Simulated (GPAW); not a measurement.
## S K-edge XANES of NiS2 (Pnnm)

What does one-electron theory with a core hole give for the S K edge of NiS2 (Pnnm)?

Main program and level: GPAW 26.7.0; X-ray absorption from dipole matrix elements to empty bands, plane-wave PAW LDA.

## 1. The starting structure

Symmetry: Pnnm, No. 58, orthorhombic system. The conventional cell has a = 4.612 Å, b = 5.703 Å, c = 3.564 Å, α = 90.00°, β = 90.00°, γ = 90.00°. Nearest to Ni lie 6 S at 2.37 to 2.40 Å. Nearest to S lie 1 S at 2.08 Å and 3 Ni at 2.37 to 2.40 Å. Farther neighbours and most contacts between anions are not listed.

Structure file:

```
Ni S
1.0
     4.61226    0.00000    0.00000
     0.00000    5.70340    0.00000
     0.00000    0.00000    3.56422
Ni S
2 4
Direct
  0.00000 0.00000 0.00000
  0.50000 0.50000 0.50000
  0.32050 0.89002 0.50000
  0.17950 0.39002 0.00000
  0.82050 0.60998 0.00000
  0.67950 0.10998 0.50000
```

## 2. The field without a hole

A plain self-consistent run shows whether there is a gap and which moments survive; both decide the set-up of the core-hole run.

The input, scf.py:

```python
import numpy as np
from ase import Atoms
from ase.parallel import parprint, paropen
from gpaw import GPAW, PW, FermiDirac, Mixer, MixerDif, setup_paths
from gpaw.test import gen
setup_paths.insert(0, '.')
gen('S', name='nch1s', xcname='LDA', corehole=(1, 0, 0), write_xml=True)
from gpaw.mpi import world
world.barrier()

atoms = Atoms('Ni2S4',
    cell=[[4.61226221, 0, 0],
     [0, 5.70340001, 0],
     [0, 0, 3.56422082]],
    scaled_positions=[[0, 0, 0],
     [0.5, 0.5, 0.5],
     [0.32050009, 0.89002037, 0.5],
     [0.17949991, 0.39002037, 0],
     [0.82050009, 0.60997963, 0],
     [0.67949991, 0.10997963, 0.5]],
    magmoms=[2.0, -2.0, 0.0, 0.0, 0.0, 0.0],
    pbc=True)
atoms.calc = calc = GPAW(legacy_gpaw=True, mode=PW(430, force_complex_dtype=True), xc='LDA', setups={2: 'nch1s'},
    kpts={'size': (4, 3, 5), 'gamma': True}, occupations=FermiDirac(0.05),
    charge=0, mixer=MixerDif(0.05, 8, 50), maxiter=150,
    convergence={'density': 0.0001, 'eigenstates': 1e-6}, txt='scf.txt')
energy = atoms.get_potential_energy() + calc.get_reference_energy()
ef = calc.get_fermi_level()
out = dict(energy=energy, fermi=ef, forces=atoms.get_forces().tolist(), magmoms=atoms.get_magnetic_moments().tolist())
parprint(f'all-electron energy {energy:.4f} eV, Fermi level {ef:.4f} eV')
ev = np.array([[calc.get_eigenvalues(k, s) for k in range(len(calc.get_ibz_k_points()))] for s in range(calc.get_number_of_spins())])
out['homo'], out['lumo'], out['counts'] = ev[ev < ef].max(), ev[ev > ef].min(), sorted(set((ev < ef).sum((0, 2)).tolist()))
out['filled'] = (ev[:, 0] < ef).sum(1).tolist()
import json
with paropen('out.json', 'w') as f:
    json.dump(out, f)
```

Command:

```sh
$ OMP_NUM_THREADS=1 mpirun -n 4 gpaw python scf.py
```

Numbers of over 12 decimals in the logs are rounded to 6 here.

What it wrote:

```text
Input parameters:
  convergence: {density: 0.0001,
                eigenstates: 1e-06}
  kpts: {gamma: True,
         size: (4, 3, 5)}
  maxiter: 150
  mixer: {backend: pulay,
          beta: 0.05,
          method: difference,
          nmaxold: 8,
          weight: 50}
  mode: {ecut: 430.0,
         force_complex_dtype: True,
         name: pw}
  occupations: {fixmagmom: False,
                name: fermi-dirac,
                width: 0.05}
  setups: {2: nch1s}

Initialize ...

[... PAW data sets ...]

Reference energy: -125899.527513  # eV

Spin-polarized calculation.
Initial magnetic moment: 0.000000

[... convergence settings ...]
Symmetries present (total): 2
  [... symmetry matrices ...]

60 k-points: 4 x 3 x 5 Monkhorst-Pack grid + [1/8,0.000000,0.000000]
21 k-points in the irreducible part of the Brillouin zone
       k-points in crystal coordinates                weights
   0:     0.00000000    0.00000000    0.00000000          1/60
   1:     0.00000000    0.00000000    0.20000000          2/60
   2:     0.00000000    0.00000000    0.40000000          2/60
   3:     0.00000000    0.33333333    0.00000000          2/60
   4:     0.00000000    0.33333333    0.20000000          4/60
   5:     0.00000000    0.33333333    0.40000000          4/60
   6:     0.25000000   -0.33333333    0.00000000          2/60
   7:     0.25000000   -0.33333333    0.20000000          4/60
   8:     0.25000000   -0.33333333    0.40000000          4/60
   9:     0.25000000    0.00000000    0.00000000          2/60
          ...
  20:     0.50000000    0.33333333    0.40000000          4/60

Wave functions: Plane wave expansion
  Cutoff energy: 430.000 eV
  Number of coefficients (min, max): 1878, 1916
  Pulay-stress correction: 0.000000 eV/Ang^3 (de/decut=0.000000)
  Using FFTW library
  Wavefunction extrapolation:
    Improved wavefunction reuse through dual PAW basis

Occupation numbers: Fermi-Dirac:
  width: 0.0500  # eV

Eigensolver
   Davidson(niter=2)

Densities:
  Coarse grid: 24*28*18 grid
  Fine grid: 48*56*36 grid
  Total Charge: 0.000000

Density mixing:
  Method: difference
  Backend: pulay
  Linear mixing parameter: 0.05
  old densities: 8
  Width of damping distribution: 1.1
  Damping of long wavelength oscillations: 50

[... Hamiltonian set-up ...]
Number of atoms: 6
Number of atomic orbitals: 40
Number of bands in calculation: 38
Number of valence electrons: 56
Bands to converge: occupied

... initialized

Initializing position-dependent things.

Density initialized from atomic densities
Creating initial wave functions:
  38 bands from LCAO basis set

Positions:
   0 Ni     0.000000    0.000000    0.000000    ( 0.0000,  0.0000,  2.0000)
   1 Ni     2.306131    2.851700    1.782110    ( 0.0000,  0.0000, -2.0000)
   2 S      1.478230    5.076142    1.782110    ( 0.0000,  0.0000,  0.0000)
   3 S      0.827901    2.224442    0.000000    ( 0.0000,  0.0000,  0.0000)
   4 S      3.784362    3.478958    0.000000    ( 0.0000,  0.0000,  0.0000)
   5 S      3.134032    0.627258    1.782110    ( 0.0000,  0.0000,  0.0000)

Unit cell:
           periodic     x           y           z      points  spacing
  1. axis:    yes    4.612262    0.000000    0.000000    24     0.1922
  2. axis:    yes    0.000000    5.703400    0.000000    28     0.2037
  3. axis:    yes    0.000000    0.000000    3.564221    18     0.1980

  Lengths:   4.612262   5.703400   3.564221
  Angles:   90.000000  90.000000  90.000000

Effective grid spacing dv^(1/3) = 0.1979

iter:   1   -38.355015                   +0.0000
iter:   2   -38.232172   -0.48  -1.32    +0.0000
iter:   3   -37.635438   -0.77  -1.36    +0.0000
iter:   4   -37.533282   -1.91  -1.48    +0.0000
iter:   5   -37.435642   -2.36  -1.51    +0.0000
iter:   6   -37.380473   -2.91  -2.05    +0.0000
iter:   7   -37.391254   -3.89  -2.19    +0.0000
iter:   8   -37.358431   -2.68  -2.15    +0.0000
iter:   9   -37.357823   -4.31  -2.59    +0.0000
iter:  10   -37.363976c  -3.48  -2.62    +0.0000
iter:  11   -37.356784c  -3.70  -2.54    +0.0000
iter:  12   -37.356770c  -5.06  -3.53    +0.0000
iter:  13   -37.356658c  -5.84  -3.60    +0.0000
iter:  14   -37.356679c  -6.10c -3.94    +0.0000
iter:  15   -37.356667c  -6.82c -3.89    +0.0000
iter:  16   -37.356661c  -7.10c -4.02c   +0.0000

Converged after 16 iterations.

Dipole moment: (-0.000000, 0.000000, 0.000000) |e|*Ang

Total magnetic moment: (0.000000, 0.000000, 0.000000)
Local magnetic moments:
   0 Ni ( 0.000000,  0.000000,  0.000566)
   1 Ni ( 0.000000,  0.000000, -0.000566)
   2 S  ( 0.000000,  0.000000,  0.000008)
   3 S  ( 0.000000,  0.000000, -0.000008)
   4 S  ( 0.000000,  0.000000, -0.000008)
   5 S  ( 0.000000,  0.000000,  0.000008)

Energy contributions relative to reference atoms: (reference = -125899.527513)

Kinetic:        +20.858665
Potential:      -17.005172
External:        +0.000000
XC:             -41.539024
Entropy (-ST):   -0.035144
Local:           +0.346442
SIC:             +0.000000
--------------------------
Free energy:    -37.374233
Extrapolated:   -37.356661

Spin contamination: 0.000704 electrons
Showing only first 2 kpts
                      Up                     Down
 Kpt  Band  Eigenvalues  Occupancy  Eigenvalues  Occupancy
  0    26      6.91874    0.99986      6.91874    0.99986
  0    27      8.68397    0.00000      8.68397    0.00000
  0    28      8.93627    0.00000      8.93627    0.00000
  0    29      8.94335    0.00000      8.94335    0.00000

  1    26      7.00768    0.99919      7.00768    0.99919
  1    27      7.79142    0.00019      7.79142    0.00019
  1    28      7.98495    0.00000      7.98495    0.00000
  1    29      8.45251    0.00000      8.45251    0.00000

Fermi level: 7.36349

No gap
No difference between direct/indirect transitions

Forces in eV/Ang:
  0 Ni   -0.00000    0.00000    0.00000
  1 Ni    0.00000   -0.00000    0.00000
  2 S    -0.36297   -0.10917    0.00000
  3 S     0.36297   -0.10917    0.00000
  4 S    -0.36297    0.10917    0.00000
  5 S     0.36297    0.10917    0.00000
Scalar-relativistic atomic LDA calculation for S (Sulfur, Z=16)
Core hole in 1s state (1s occupation: 2.0)
450 radial gridpoints.
|------------------------------------------------|
|------------------------------------------------|
[... the atom generator's iteration count ...]

Energy contributions:
-------------------------
Kinetic:     +398.923399
XC:           -24.210329
Potential:   -772.509196
-------------------------
Total:       -397.796126

state      eigenvalue         ekin         rmax
-----------------------------------------------
1s^2.0 :   -88.078630   121.519046        0.063
2s^2.0 :    -7.745453    18.438857        0.389
2p^6.0 :    -5.751715    17.606302        0.325
3s^2.0 :    -0.634959     2.788351        1.406
3p^4.0 :    -0.261139     1.948270        1.598
-----------------------------------------------
(units: Bohr and Hartree)

Generating PAW setup
Kinetic energy of the core from tauc = 386.637961197899
Cutoffs:
rc(s)=1.840
rc(p)=1.850
rc(d)=1.700
rc(vbar)=1.720
rc(comp)=1.430
rc(nct)=1.850

Kinetic energy of the core states: 385.553617
Charge: 0.0
Core electrons: 10.0
Valence electrons: 6.0
Pseudo-core charge: 0.059824
Shape function alpha=4.890
Pseudo-electron charge 6.430847
state    eigenvalue         norm
--------------------------------
3s(2) :    -0.634959     1.191395
*s    :     0.365041
3p(4) :    -0.261139     0.997058
*p    :     0.738861
*d    :     0.000000
--------------------------------

Diagonalizing with gridspacing h=0.050

state   all-electron     PAW
-------------------------------
3s:      -0.634959    -0.635587
3p:      -0.261139    -0.261554
*d:                    0.043150
*f:                    0.074695
-------------------------------
all-electron energy -125936.8842 eV, Fermi level 7.3635 eV
```

The job ended after 17 s (4 MPI ranks of Intel Xeon Platinum 8559C (Emerald Rapids), shared host; peak memory 0.24 GiB).

The mesh shows no gap, so the system is treated as a metal and the core electron is put at the Fermi level (neutral cell).

## 3. Supercell without a hole, the energy reference

The photon energy needs a difference of total energies, so the cell and mesh of the coming hole run are first run without a hole.

Edit scf.py of step 2 so:

```diff
@@ -10,16 +10,22 @@
 
-atoms = Atoms('Ni2S4',
-    cell=[[4.61226221, 0, 0],
-     [0, 5.70340001, 0],
-     [0, 0, 3.56422082]],
+atoms = Atoms('Ni4S8',
+    cell=[[-4.61226221, 0, -3.56422082],
+     [4.61226221, 0, -3.56422082],
+     [0, -5.70340001, -3.56422082]],
     scaled_positions=[[0, 0, 0],
-     [0.5, 0.5, 0.5],
-     [0.32050009, 0.89002037, 0.5],
-     [0.17949991, 0.39002037, 0],
-     [0.82050009, 0.60997963, 0],
-     [0.67949991, 0.10997963, 0.5]],
-    magmoms=[2.0, -2.0, 0.0, 0.0, 0.0, 0.0],
+     [0.5, 0.5, 0],
+     [0.75, 0.25, 0.5],
+     [0.25, 0.75, 0.5],
+     [0.03476014, 0.35526023, 0.10997963],
+     [0.53476014, 0.85526023, 0.10997963],
+     [0.10526023, 0.28476014, 0.60997963],
+     [0.60526023, 0.78476014, 0.60997963],
+     [0.89473977, 0.71523986, 0.39002037],
+     [0.39473977, 0.21523986, 0.39002037],
+     [0.46523986, 0.14473977, 0.89002037],
+     [0.96523986, 0.64473977, 0.89002037]],
+    magmoms=[2.0, 2.0, -2.0, -2.0, 0.0, 0.0, 0.0, 0.0, 0.0, 0.0, 0.0, 0.0],
     pbc=True)
-atoms.calc = calc = GPAW(legacy_gpaw=True, mode=PW(430, force_complex_dtype=True), xc='LDA', setups={2: 'nch1s'},
-    kpts={'size': (4, 3, 5), 'gamma': True}, occupations=FermiDirac(0.05),
+atoms.calc = calc = GPAW(legacy_gpaw=True, mode=PW(430, force_complex_dtype=True), xc='LDA', setups={4: 'nch1s'},
+    kpts={'size': (3, 3, 3), 'gamma': True}, occupations=FermiDirac(0.1),
     charge=0, mixer=MixerDif(0.05, 8, 50), maxiter=150,
```

What it wrote:

```text
Input parameters:
  convergence: {density: 0.0001,
                eigenstates: 1e-06}
  kpts: {gamma: True,
         size: (3, 3, 3)}
  maxiter: 150
  mixer: {backend: pulay,
          beta: 0.05,
          method: difference,
          nmaxold: 8,
          weight: 50}
  mode: {ecut: 430.0,
         force_complex_dtype: True,
         name: pw}
  occupations: {fixmagmom: False,
                name: fermi-dirac,
[...]
3s(2) :    -0.634959     1.191395
*s    :     0.365041
3p(4) :    -0.261139     0.997058
*p    :     0.738861
*d    :     0.000000
--------------------------------

Diagonalizing with gridspacing h=0.050

state   all-electron     PAW
-------------------------------
3s:      -0.634959    -0.635587
3p:      -0.261139    -0.261554
*d:                    0.043150
*f:                    0.074695
-------------------------------
all-electron energy -251873.6967 eV, Fermi level 7.3937 eV
[key lines of the parts left out:]
Converged after 22 iterations.
Dipole moment: (-0.000000, -0.000000, -0.000000) |e|*Ang
Free energy:    -74.799832
Fermi level: 7.39366
```

Run time: 60 s. Hardware: 4 MPI ranks; peak memory 0.38 GiB.

Reference energy: -251873.697 eV with the cores included.

(Part 1 of 3 ends here.)

[Banner, clock and machine lines of the logs are left out without a mark of their own.]

[Logs are printed without paths, hosts, clocks, repeated set-up lines and the standing remarks that a program may print on its own settings, such as how far it seeks lower states.]

[Hosts, paths, dates, database ids (printed as entryN), source tags and the programs' standing remarks are cut or masked in the printed files.]

[Lists of maxima count a maximum above −3 eV only where it reaches 4 % of the highest in the window and stands out from its surroundings by 2 % of it (1.5 % where it reaches 55 %); shoulders and weaker maxima are passed over, and of the rest the first, up to two pre-edge ones and the few strongest are named.]
